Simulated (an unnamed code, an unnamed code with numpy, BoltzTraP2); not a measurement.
# Mg2SO (invented, alpha-NaFeO2 type): |S| of electrons against n = N_ionised, fitted and tested on a withheld row

System: Mg2SO (invented, alpha-NaFeO2 type), 1 O, 1 S and 2 Mg in the cell, space group R-3m. Cell as run: a = 5.877, b = 5.877, c = 5.877 Å, angles 33.3, 33.3, 33.3°, 4 atoms. From the study “What limits the mobility in Mg2SO (invented, alpha-NaFeO2 type)”.

Method: DFT PBE, scalar-relativistic, plane waves, PAW (unnamed code). Settings shared by all rows: cutoff 420 eV. The relaxation-time mobilities include in-scattering, computed again from the inputs after a first pass without it. The continuum model cannot tell whether a carrier traps itself on a few atoms, as holes do in many halides and oxides. Two models stand side by side: the polaron model dresses the carrier and counts polar modes alone, while the relaxation-time model keeps the bare mass and adds acoustic and impurity scattering, so their mobilities need not agree. Hellwarth's formula also reads low where kT is well under the phonon energy, by about 3kT/2ħω. These are closed-form models on parabolic, isotropic bands, good for trends.

Parabolic valleys; elastic rates added, polar scattering with in-scattering (Rode's ladder).

The table, with one value held back:

```csv
n = N_ionised (cm⁻³),|S| of electrons (μV/K)
1.000e15,866
1.000e16,?
1.000e17,471
1.000e18,278
1.000e19,117
1.000e20,33
```

Q: What |S| of electrons should the row at n = N_ionised = 1.000e16 cm⁻³ hold? Fit a suitable law to the other rows.

**Law.** For a non-degenerate semiconductor the Seebeck coefficient moves by (k/e) ln 10 = 198 μV/K for each decade of carriers, a straight line in log10 n. Only rows with |S| over 200 μV/K (a picked bound, near the onset of degeneracy) and past any maximum of |S| are used. In symbols, S = c0 + c1 log10 n, with |S| of electrons in μV/K.

**Fit.** Least squares on 3 rows: the means are 16.6667 for log10 n and 538.333 for the value; the sums about the means are Sxx = 4.66667 and Sxy = -915.667. So c1 = Sxy/Sxx = -196.21 and c0 = 538.333 − c1 × 16.6667 = 3808.57.

```csv
n = N_ionised (cm⁻³),log10 n,computed,fit,computed − fit
1.000e15,15,866,865.4,0.6
1.000e17,17,471,473.0,-2.0
1.000e18,18,278,276.8,1.2
```

The slope is -196 μV/K a decade, 99 % of the non-degenerate 198.

**Prediction.** At n = N_ionised = 1.000e16 cm⁻³, log10 n = 16, so the law predicts 669.2 μV/K. The computed value is 667 μV/K, 2.2 below the prediction (0.3 % of it). The row lies between fitted rows, so this is an interpolation.

Measured cost of this study's runs, whether or not they are used above (PBE, Mg2SO, 4 atoms), all on 2 threads of Intel Xeon 6975P-C (Granite Rapids), shared host:

| program | run | k-mesh | cutoff | dense mesh | runs | wall time |
| --- | --- | --- | --- | --- | --- | --- |
| unnamed code | SCF | 6×6×6 | 420 eV | – | 1 | 1.4 s |
| unnamed code | cell relaxation | 9×9×9 | 420 eV | – | 3 | 4.6 to 6.6 s each |
| unnamed code | SCF | 9×9×9 | 420 eV | – | 3 | 1.1 to 4.5 s each |
| unnamed code | SCF, dense-mesh levels and bands, from a saved state | 9×9×9 | 420 eV | 18×18×18 | 1 | 6.9 s |
| unnamed code | SCF and states at listed k-points, from a saved state | 9×9×9 | 420 eV | – | 1 | 2.4 s |
| BoltzTraP2 | BoltzTraP2 interpolation and integration | – | – | 18×18×18 | 1 | 4.3 s |
| unnamed code | relaxation of atoms and states at listed k-points | 9×9×9 | 420 eV | – | 6 | 3 to 13 s each |
| unnamed code | DFPT phonons | 9×9×9 | 420 eV | – | 1 | 97 s |

[Launcher and loader lines and one remark on files are left out of these logs.]

[Logs are printed without paths, hosts, clocks, repeated set-up lines and the standing remarks that a program may print on its own settings, such as how far it seeks lower states.]

[Hosts, paths, dates, database ids (printed as entryN), source tags and the programs' standing remarks are cut or masked in the printed files.]
